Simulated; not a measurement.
# Band extrema and thermoelectric coefficients of GaAs (4H polytype, cell built by hand)

Wanted: the gap, valleys, effective masses and constant-relaxation-time transport of GaAs (4H polytype, cell built by hand).

Main program and level: unnamed code; DFT r2SCAN, scalar-relativistic, plane waves, PAW; PAW set soft_1.

### Step 1. Set-up

Symmetry: P6_3mc, No. 186, hexagonal system. Conventional cell: a = 3.998 Å, b = 3.998 Å, c = 13.057 Å, α = 90.00°, β = 90.00°, γ = 120.00°. Ga has 4 As at 2.45 Å nearest. Nearest to As lie 4 Ga at 2.45 Å. Nearest to As lie 4 Ga at 2.45 Å. Farther neighbours are not listed.

### Step 2. A first look on a coarse mesh

A cheap first run: it tells metal from semiconductor and sets the mesh and the occupations of what follows.

Contents of input.yaml:

```yaml
crystal:
  lattice:
    - [3.998, 0.0, 0.0]
    - [-1.999, 3.46237, 0.0]
    - [0.0, 0.0, 13.057413]
  atoms:
    - { symbol: Ga, position: [0.666667, 0.333333, 0.0] }
    - { symbol: Ga, position: [0.0, 0.0, 0.25] }
    - { symbol: Ga, position: [0.333333, 0.666667, 0.5] }
    - { symbol: Ga, position: [0.0, 0.0, 0.75] }
    - { symbol: As, position: [0.666667, 0.333333, 0.1875] }
    - { symbol: As, position: [0.0, 0.0, 0.4375] }
    - { symbol: As, position: [0.333333, 0.666667, 0.6875] }
    - { symbol: As, position: [0.0, 0.0, 0.9375] }
kpoints:
  mp_grid: { grid: [6, 6, 2] }
hamiltonian:
  xc: r2scan
  pseudopotentials: { kind: paw, paw: { folder: soft_1 } }
scf:
  occupations: { method: gaussian, width: 0.1 }
output:
  forces: true
  stress: true
  eigenvalues: true
```

Run with:

```sh
dft run input.yaml --threads 4 --pin off --max-ram 10240MiB --backend cpu --events-out ev --progress --plain --runs-dir out
```

Numbers of over 12 decimals in the logs are rounded to 6 here.

The log of the run:

```text
Warning: the atoms were moved onto the symmetric positions of the space group found under crystal.symmetry.tolerance 1.0e-5 (fractional; no operation is sought that the atoms, as they stand in a round, miss by more than twice it, and no atom is moved by as much as it), and the run uses the moved positions. Before a round's move an operation carried an atom to 4.00e-6 Å from where it should land, the largest such dist [...]
Engine: dft, x86_64-unknown-linux-gnu
Pseudopotentials: kind: paw
Pseudopotential: Ga, paw, valence charge 13, recommended cutoff 500 eV (meta_gga), soft_1/Ga.paw
Pseudopotential: As, paw, valence charge 15, recommended cutoff 500 eV (meta_gga), soft_1/As.paw
Functional definition: r2SCAN
  parameter k0 = 0.174
  parameter k1 = 0.065
  parameter a1 = 4.9479
  exchange = r2scan_x(k0 = k0, k1 = k1, a1 = a1)
  correlation = r2scan_c
Crystal: 8 atoms, lattice volume = 180.748 Å³
Basis set: ecut = 500 eV, 4613 PW (Γ), exchange–correlation on 120×120×384 points (64 copies of the dense FFT grid, shifted against one another)
Bands: 68, of which v1, the nominal top of the filled ones, is band 56 counted from 1 (55 counted from 0)
Symmetry: 12 space group operations
Space group: P63mc (ITA 186), of the structure as read, at distance tolerance 5.7e-5 Å
k-points: 14 of 72
Non-local potential: Ga, projectors of the file, l = 0: 2, l = 1: 2, l = 2: 3, l = 3: 1
Non-local potential: As, projectors of the file, l = 0: 2, l = 1: 2, l = 2: 3, l = 3: 1
PAW form: soft (Blöchl's): semilocal exchange-correlation on the pseudo side does not see the compensation charge
PAW frozen core: Ga, regenerated for the run's functional (the file was generated under x = pbe(κ = 0.804, μ = 0.219515), c = pbe(β = 0.066725))
PAW frozen core: As, regenerated for the run's functional (the file was generated under x = pbe(κ = 0.804, μ = 0.219515), c = pbe(β = 0.066725))
PAW one-centre angular grid: Ga, 590 points (default); XC on 160 Gauss nodes
PAW one-centre angular grid: As, 590 points (default); XC on 160 Gauss nodes
Initial density: superposition of atomic densities (chi_scale 0.1, normalization cell, long waves kept (reshape's long-wave potential 0.00 eV rms))
Initial wavefunctions: pseudopotential atomic-orbital guess
Functional: x = r2scan, c = r2scan; τ floored in thin density (d = 2e-4 eV/Å³)
iter 1 solved again at ethr=2.04e-3 eV; its pass at ethr=3.10e-3 eV (dr2=2.29e0 eV) is discarded
SCF iter   1: F=—  HF=-34622.996260 eV  |F-HF|=—  |Δ(HF+E_count)|=         —  Δρ=4.93e-2  dr2=2.29e0  dr2_τ=2.28e-2  ethr=2.04e-3  ⟨swp⟩=1.1  Hψ=4576  notcnv=0
preconditioner: auto → Resta (q_TF=auto, 2.519 Å⁻¹)  ε∞=3.2  [insulator: Δε(μ)=0.859 eV  Ē_g=15.718 eV  σ=0.100 eV  W_gap=1.00  n_scr=52 (ndim 8)  ℏωp=23.4 eV  f_vac=0.008  D(μ)=0.00/eV (n_scr^D=0)  ε∞_Penn≈3.2]
SCF iter   2: F=—  HF=-34623.016873 eV  |F-HF|=—  |Δ(HF+E_count)|=   2.06e-2  Δρ=2.68e-2  dr2=7.89e-1  dr2_τ=3.51e-3  ethr=2.04e-3  ⟨swp⟩=2.1  Hψ=1121  notcnv=0
SCF iter   3: F=—  HF=-34623.049838 eV  |F-HF|=—  |Δ(HF+E_count)|=   3.30e-2  Δρ=5.38e-3  dr2=5.25e-2  dr2_τ=6.98e-4  ethr=7.04e-4  ⟨swp⟩=2.4  Hψ=1602  notcnv=0
SCF iter   4: F=—  HF=-34623.001810 eV  |F-HF|=—  |Δ(HF+E_count)|=   4.80e-2  Δρ=2.46e-3  dr2=8.71e-3  dr2_τ=6.66e-5  ethr=4.69e-5  ⟨swp⟩=2.0  Hψ=1827  notcnv=0
SCF iter   5: F=—  HF=-34623.005632 eV  |F-HF|=—  |Δ(HF+E_count)|=   3.82e-3  Δρ=5.65e-4  dr2=3.54e-4  dr2_τ=1.39e-5  ethr=7.77e-6  ⟨swp⟩=2.0  Hψ=1456  notcnv=0
SCF iter   6: F=—  HF=-34623.005232 eV  |F-HF|=—  |Δ(HF+E_count)|=   4.00e-4  Δρ=2.27e-4  dr2=5.40e-5  dr2_τ=1.23e-6  ethr=3.16e-7  ⟨swp⟩=2.0  Hψ=1736  notcnv=0
SCF iter   7: F=—  HF=-34623.005321 eV  |F-HF|=—  |Δ(HF+E_count)|=   8.91e-5  Δρ=7.72e-5  dr2=8.74e-6  dr2_τ=1.16e-7  ethr=4.83e-8  ⟨swp⟩=2.0  Hψ=1736  notcnv=0
SCF iter   8: F=—  HF=-34623.005332 eV  |F-HF|=—  |Δ(HF+E_count)|=   1.08e-5  Δρ=1.54e-5  dr2=4.21e-7  dr2_τ=6.25e-9  ethr=7.81e-9  ⟨swp⟩=2.0  Hψ=1456  notcnv=0
SCF iter   9: F=-34623.005332 eV  HF=-34623.005332 eV  |F-HF|=1.88e-9  |Δ(HF+E_count)|=   3.01e-7  Δρ=3.49e-6  dr2=2.02e-8  dr2_τ=2.80e-10  ethr=8.93e-11  ⟨swp⟩=6.1  Hψ=4125  notcnv=0
SCF 1 converged in 9 iterations: F = -34623.005332 eV  dr2 = 2.02e-8
  greatest PAW one-centre occupation: 0.999 electrons in one spin orbital (limit 2), on the As atom at site 6 (counted from 0), in its partial waves of l = 2
SCF converged after 9 iterations
Free energy (F): -34623.005332 eV
Harris-Foulkes:  -34623.005332 eV  (|F-HF|=1.88e-9)
Internal energy: -34623.005332 eV  (E = F + TS)
E sigma→0 (E₀):  -34623.005332 eV
Fermi energy:    8.239274 eV
--- Per-component energies (eV) ---
  E_band       = -1353.885675
  E_kinetic    = 836.078310
  E_local      = -14661.128197  (includes V_loc(G=0)·N_el)
  E_nonlocal   = -1936.276752
  E_hartree    = 8553.124450
  E_xc         = -494.522686
  E_vxc        = -544.094845  (∫ρ·V_xc dr)
  E_paw        = -16125.384737  (= ΣΔE_a)
  E_vpaw       = -2183.204053  (= ΣTr[D̂ρ^β])
  E_aug_tail   = 0.000214  (compensation charges beyond the density's cutoff)
  E_vtau       = 28.483851  (kinetic-family band-sum trace: ∫τ·v_τ [+ j·A + Jᵃ·Aᵃ] dr)
  E_ewald      = -10786.454095
  E_core_change = -8.441838  (= ΣΔE_core)
  E_smearing   = -0.000000  (= −TS)
  E_closure    = 0.000000  (closes the sum)
  Σ components = -34623.005332   (vs F -34623.005332, Δ=0.00e0)
--- Forces (eV/Å), atoms counted from 1 ---
  atom   1  Ga    -0.00000000    -0.00000000    -0.05459125
  atom   2  Ga     0.00000000     0.00000000     0.04766861
  atom   3  Ga    -0.00000000     0.00000000    -0.05459125
  atom   4  Ga     0.00000000    -0.00000000     0.04766861
  atom   5  As     0.00000000     0.00000000     0.07650023
  atom   6  As    -0.00000000     0.00000000    -0.06958089
  atom   7  As     0.00000000    -0.00000000     0.07650023
  atom   8  As    -0.00000000    -0.00000000    -0.06958089
  max |Σ_I F_I| component: 6.59e-6 eV/Å
--- Stress (GPa, compression-positive) ---
        0.243259       0.000000      -0.000000
       -0.000000       0.243259      -0.000000
       -0.000000      -0.000000       0.789204
  P = ⅓ Tr σ = 0.4252 GPa (4.252 kbar)
--- Band table (eV; the first three rows and the last of 14) ---
  k-point 0: bands = [... 52 lower, 7.0279, 7.6513, 7.7157, 7.7157, 8.7563, 8.9110, 9.3778, 9.7067, ... 8 higher]
  k-point 1: bands = [... 52 lower, 7.4701, 7.4701, 7.4701, 7.4701, 9.0686, 9.0686, 9.8196, 9.8196, ... 8 higher]
  k-point 2: bands = [... 52 lower, 6.5140, 6.5512, 7.2494, 7.3695, 10.0145, 10.1587, 10.3561, 10.9139, ... 8 higher]
  k-point 13: bands = [... 52 lower, 5.2407, 5.2407, 5.5427, 5.5427, 10.2527, 10.2527, 11.4880, 11.4880, ... 8 higher]
```

Wall time 22 s (4 threads of Intel Xeon at 2.50GHz (Skylake/Cascade Lake), shared host); peak memory 0.93 GiB; 54 s of CPU time.

In the SCF lines HF is the Harris–Foulkes energy and dr2 the Hartree energy of the density residual, in eV; the loop may stop once dr2 is under the threshold and the program's other checks hold. Hψ counts applications of the Hamiltonian.

This step gave:

```yaml
free_energy: -34623.0053 eV
pressure: 0.4252 GPa
energy_per_atom: -4327.8757 eV
volume_per_atom: 22.59 Å³/atom
vbm_k: 0, 0, 0
cbm_k: 0, 0, 0
gap_on_the_ground_state_mesh: 1.041 eV
direct_gap_on_the_ground_state_mesh: 1.041 eV
```

Force by atom:

```tsv
atom	x (eV/Å)	y (eV/Å)	z (eV/Å)	size
Ga1	0.0000	0.0000	-0.0546	0.0546
Ga2	0.0000	0.0000	0.0477	0.0477
Ga3	0.0000	0.0000	-0.0546	0.0546
Ga4	0.0000	0.0000	0.0477	0.0477
As5	0.0000	0.0000	0.0765	0.0765
As6	0.0000	0.0000	-0.0696	0.0696
As7	0.0000	0.0000	0.0765	0.0765
As8	0.0000	0.0000	-0.0696	0.0696
```

The cell starts near rest (0.4 GPa), and the mesh shows a gap of 1.04 eV.

### Step 3. Relaxing the structure

Gaps and masses hang on the geometry, which is therefore relaxed at this level first.

input.yaml, as its differences from that of step 2:

```diff
@@ -15,3 +15,3 @@
 kpoints:
-  mp_grid: { grid: [6, 6, 2] }
+  mp_grid: { grid: [9, 9, 2] }
 hamiltonian:
@@ -20,3 +20,3 @@
 scf:
-  occupations: { method: gaussian, width: 0.1 }
+  occupations: { method: gaussian, width: 0.02 }
 output:
@@ -25 +25,10 @@
   eigenvalues: true
+  write_density: true
+  write_potential: true
+  elf: true
+  volumetric_format: npy
+relax:
+  adjacent_minimum: "off"
+  f_tol: 0.005
+  max_steps: 80
+  cell: { stress_tol: 0.05 }
```

The log of the run:

```text
[...]
Crystal: 8 atoms, lattice volume = 180.748 Å³
Basis set: ecut = 500 eV, 4613 PW (Γ), exchange–correlation on 120×120×384 points (64 copies of the dense FFT grid, shifted against one another)
Bands: 68, of which v1, the nominal top of the filled ones, is band 56 counted from 1 (55 counted from 0)
Symmetry: 12 space group operations
[...]
k-points: 24 of 162
[...]
SCF iter   9: F=-34623.042949 eV  HF=-34623.042949 eV  |F-HF|=2.00e-9  |Δ(HF+E_count)|=   3.09e-7  Δρ=3.59e-6  dr2=2.14e-8  dr2_τ=3.05e-10  ethr=8.93e-11  ⟨swp⟩=9.4  Hψ=10664  notcnv=0
SCF 1 converged in 9 iterations: F = -34623.042949 eV  dr2 = 2.14e-8
[...]
relax step   1: F+E_penalty+E_count = -34623.04294929 eV  Δ(F+E_penalty+E_count) = +0.000e0 eV  max|allowed force component| = 7.886e-2 eV/Å  Δτ_max = 0.0000 Å  P = +0.426 GPa  Ω = 180.748 Å³  (9 SCF iters, dr2 threshold 1.00e-7 eV, accepted)
Crystal: 8 atoms, lattice volume = 181.712 Å³
Basis set: ecut = 500 eV, 4673 PW (Γ), exchange–correlation on 120×120×384 points (64 copies of the dense FFT grid, shifted against one another)
[...]
SCF iter   6: F=-34623.045604 eV  HF=-34623.045604 eV  |F-HF|=1.08e-8  |Δ(HF+E_count)|=   1.94e-7  Δρ=6.37e-6  dr2=1.03e-7  dr2_τ=9.94e-10  ethr=7.14e-10  ⟨swp⟩=9.0  Hψ=11404  notcnv=0
SCF 2 converged in 6 iterations: F = -34623.045604 eV  dr2 = 1.03e-7
relax step   2: F+E_penalty+E_count = -34623.04560391 eV  Δ(F+E_penalty+E_count) = -2.655e-3 eV  max|allowed force component| = 4.405e-2 eV/Å  Δτ_max = 0.0106 Å  P = +0.025 GPa  Ω = 181.712 Å³  energy of the carried Pulay correction = -2.430e-4 eV  (6 SCF iters, dr2 threshold 8.00e-7 eV, accepted)
Crystal: 8 atoms, lattice volume = 181.747 Å³
[...]
SCF iter   5: F=-34623.046373 eV  HF=-34623.046373 eV  |F-HF|=7.09e-8  |Δ(HF+E_count)|=   6.05e-8  Δρ=5.62e-6  dr2=5.62e-8  dr2_τ=5.86e-10  ethr=1.08e-10  ⟨swp⟩=9.1  Hψ=11533  notcnv=0
SCF 3 converged in 5 iterations: F = -34623.046373 eV  dr2 = 5.62e-8
relax step   3: F+E_penalty+E_count = -34623.04637252 eV  Δ(F+E_penalty+E_count) = -7.686e-4 eV  max|allowed force component| = 9.345e-3 eV/Å  Δτ_max = 0.0034 Å  P = +0.016 GPa  Ω = 181.747 Å³  energy of the carried Pulay correction = -2.516e-4 eV  (5 SCF iters, dr2 threshold 1.21e-7 eV, accepted)
[...]
relax step   4: F+E_penalty+E_count = -34623.04637857 eV  Δ(F+E_penalty+E_count) = -6.052e-6 eV  max|allowed force component| = 1.493e-3 eV/Å  Δτ_max = 0.0006 Å  P = +0.000 GPa  Ω = 181.786 Å³  energy of the carried Pulay correction = -2.617e-4 eV  (5 SCF iters, dr2 threshold 5.46e-9 eV, accepted)
[...]
SCF iter   5: F=-34623.046654 eV  HF=-34623.046654 eV  |F-HF|=3.64e-11  |Δ(HF+E_count)|=   2.01e-9  Δρ=1.58e-7  dr2=2.63e-11  dr2_τ=9.20e-13  ethr=1.00e-12  ⟨swp⟩=6.0  Hψ=7275  notcnv=0
SCF 5 converged in 5 iterations: F = -34623.046654 eV  dr2 = 2.63e-11
relax step   5: F+E_penalty+E_count = -34623.04665357 eV  Δ(F+E_penalty+E_count) = -2.750e-4 eV  max|allowed force component| = 1.485e-3 eV/Å  Δτ_max = 0.0000 Å  P = +0.001 GPa  Ω = 181.786 Å³  stress off target by 3.85e-3 GPa  SCF on the basis re-selected at this cell (its energy is not comparable with the rows above)  (5 SCF iters)
basis re-selected at this cell: Δ(F+E_penalty+E_count) = -2.750e-4 eV, ΔP = +0.001 GPa vs the last step (what re-selecting the basis moved, of the pressure what is left beyond the Pulay correction that the steps carried, after the strain that the cell walked since its last selection, with what the two solves' SCF thresholds leave and, on support functions, any second-order correction that the steps lacked; it is no m [...]
SCF converged after 5 iterations
Free energy (F): -34623.046654 eV
[...]
Internal energy: -34623.046654 eV  (E = F + TS)
E sigma→0 (E₀):  -34623.046654 eV
Fermi energy:    8.135337 eV
[...]
--- Forces (eV/Å), atoms counted from 1 ---
  atom   1  Ga     0.00000000     0.00000000     0.00148405
  atom   2  Ga    -0.00000000    -0.00000000     0.00079443
  atom   3  Ga     0.00000000    -0.00000000     0.00148405
  atom   4  Ga    -0.00000000     0.00000000     0.00079443
  atom   5  As    -0.00000000     0.00000000    -0.00117574
  atom   6  As    -0.00000000    -0.00000000    -0.00110625
  atom   7  As     0.00000000    -0.00000000    -0.00117574
  atom   8  As    -0.00000000     0.00000000    -0.00110625
  max |Σ_I F_I| component: 7.02e-6 eV/Å
--- Stress (GPa, compression-positive) ---
        0.003846      -0.000000      -0.000000
        0.000000       0.003846      -0.000000
       -0.000000      -0.000000      -0.003250
  P = ⅓ Tr σ = 0.0015 GPa (0.015 kbar)
--- Band table (eV; the first three rows and the last of 24) ---
  k-point 0: bands = [... 52 lower, 6.9614, 7.5499, 7.6457, 7.6457, 8.6247, 8.8687, 9.3257, 9.6387, ... 8 higher]
  k-point 1: bands = [... 52 lower, 7.4055, 7.4055, 7.4055, 7.4055, 9.0233, 9.0233, 9.7266, 9.7266, ... 8 higher]
  k-point 2: bands = [... 52 lower, 6.6931, 6.7225, 7.3759, 7.4822, 9.6148, 9.7596, 10.1039, 10.4635, ... 8 higher]
  k-point 23: bands = [... 52 lower, 5.1636, 5.1636, 5.4749, 5.4749, 10.1424, 10.1424, 11.3784, 11.3784, ... 8 higher]
--- Relaxed structure (4 steps of the walk, 4 accepted, 1 SCFs on fresh bases) ---
  F+E_penalty+E_count = -34623.04665357 eV   max|allowed force component| = 1.485e-3 eV/Å   (the final SCF, on the basis selected at the relaxed cell)
  cell:  # Å, volume = 181.7865 Å³
    - [3.998968, 0, 2.8474113613851348e-18]
    - [-1.999484, 3.463208, -1.423705680692566e-18]
    - [9.299605749707375e-18, 0, 13.126081]
  atoms:
    - { symbol: Ga, position: [0.666667, 0.333333, -0.000117507] }
    - { symbol: Ga, position: [1.6897770742831458e-19, 0, 0.250399] }
    - { symbol: Ga, position: [0.333333, 0.666667, 0.499882] }
    - { symbol: Ga, position: [1.68977707428314e-19, 0, 0.750399] }
    - { symbol: As, position: [0.666667, 0.333333, 0.187732] }
    - { symbol: As, position: [-2.172616334173876e-19, 0, 0.436986] }
    - { symbol: As, position: [0.333333, 0.666667, 0.687732] }
    - { symbol: As, position: [-2.172616334173874e-19, 0, 0.936986] }
```

The job ended after 3.1 min (4 threads; peak memory 1.1 GiB).

Step by step:

```tsv
step	energy less that of the first step (eV)	largest force component (eV/Å)	pressure (GPa)	volume (Å³)
1	0.0000	0.0789	0.43	180.75
2	-0.0027	0.0440	0.03	181.71
3	-0.0034	0.0093	0.02	181.75
4	-0.0034	0.0015	0.00	181.79
5*	-0.0037	0.0015	0.00	181.79
```

Relaxation steps marked * repeat the geometry before them on a plane-wave basis chosen anew for their cell, so energy and pressure can jump there.

Forces are held to the 12 operations that the run works with; a distortion that breaks them can't arise in this run.

```tsv
conventional cell, symmetrised	before	after	change
a (Å)	3.998	3.999	+0.0 %
b (Å)	3.998	3.999	+0.0 %
c (Å)	13.057	13.126	+0.5 %
volume (Å³/atom)	22.59	22.72	+0.6 %
```

Numbers from this step:

```yaml
free_energy: -34623.0467 eV
pressure: 0.001481 GPa
energy_per_atom: -4327.8808 eV
volume_per_atom: 22.72 Å³/atom
gap_on_the_ground_state_mesh: 0.9790 eV
direct_gap_on_the_ground_state_mesh: 0.9790 eV
```

Valence density in the ac plane at fractional y = 0.000, with atoms of Ga and As within 0.2 Å of it. It is the smooth field of the valence electrons, not physical close to the nuclei.

Ten steps, logarithmic in the rise over the least value, from '_' (0 e/Å³) to '@' (32 e/Å³), each cell a mean:
```
##**--::....______....::==**
@@%%==::..__________..::++%%
++==::..____________....--==
::....________________......
==--....______________..::--
@@%%==....__________..::++%%
%%**--................::==##
............................
____________________________
____________________________
____________________________
........______________......
##**--::....______....::==**
@@%%==::..__________..::++%%
++==::..____________....--==
::....________________......
==--....______________..::--
@@%%==....__________..::++%%
%%**--................::==##
............................
____________________________
____________________________
____________________________
........______________......
```
Columns run along a (4.0 Å), rows up along c (13.1 Å). Atoms in or near the plane, at fractional coordinates: Ga at (0.00, 0.25), Ga at (0.00, 0.75), As at (0.00, 0.44), As at (0.00, 0.94).

Electrostatic potential energy in the ac plane at fractional y = 0.000, with atoms of Ga and As within 0.2 Å of it. With pseudopotentials it is smooth inside the atoms' cores, unlike the true potential.

Ten even steps from '0' (-7 eV) to '9' (36 eV), each cell a mean:
```
42013333332003
96002333332027
10023444443101
12334444443322
32123444433212
99312334332159
86213333332137
11233333333321
33444333334433
44444444444444
44444333334444
11233333333321
42013333332003
96002333332027
10023444443101
12334444443322
32123444433212
99312334332159
86213333332137
11233333333321
33444333334433
44444444444444
44444333334444
11233333333321
```
Columns run along a (4.0 Å; values clipped at the 3rd and 97th percentile), rows up along c (13.1 Å). Atoms in or near the plane, at fractional coordinates: Ga at (0.00, 0.25), Ga at (0.00, 0.75), As at (0.00, 0.44), As at (0.00, 0.94).

ELF in the ac plane at fractional y = 0.000, with atoms of Ga and As within 0.2 Å of it. It is the smooth field of the valence electrons, not physical close to the nuclei.

Ten even steps from '_' (0.03) to '@' (0.72), each cell a mean:
```
--==%%@@@@**==--==%%@@@@##==
__..**@@@@**--::==##@@%%==..
**##%%%%##--..__..++##%%%%##
@@@@%%##==..______::==##@@@@
::------::........::------::
..__::--==++++++++++==--..__
____::==##%%%%%%%%%%**--::__
::----++##%%%%%%%%%%##++--::
....::--==********++==::....
________..--====--::..______
----::::::::::::::::::::----
##%%%%%%**==--::--++##%%%%%%
--==%%@@@@**==--==%%@@@@##==
__..**@@@@**--::==##@@%%==..
**##%%%%##--..__..++##%%%%##
@@@@%%##==..______::==##@@@@
::------::........::------::
..__::--==++++++++++==--..__
____::==##%%%%%%%%%%**--::__
::----++##%%%%%%%%%%##++--::
....::--==********++==::....
________..--====--::..______
----::::::::::::::::::::----
##%%%%%%**==--::--++##%%%%%%
```
Columns run along a (4.0 Å), rows up along c (13.1 Å). Atoms in or near the plane, at fractional coordinates: Ga at (0.00, 0.25), Ga at (0.00, 0.75), As at (0.00, 0.44), As at (0.00, 0.94).

(Part 1 of 3 ends here.)

[Launcher and loader lines and one remark on files are left out of these logs.]

[Logs are printed without paths, hosts, clocks, repeated set-up lines and the standing remarks that a program may print on its own settings, such as how far it seeks lower states.]

[Hosts, paths, dates, database ids (printed as entryN), source tags and the programs' standing remarks are cut or masked in the printed files.]
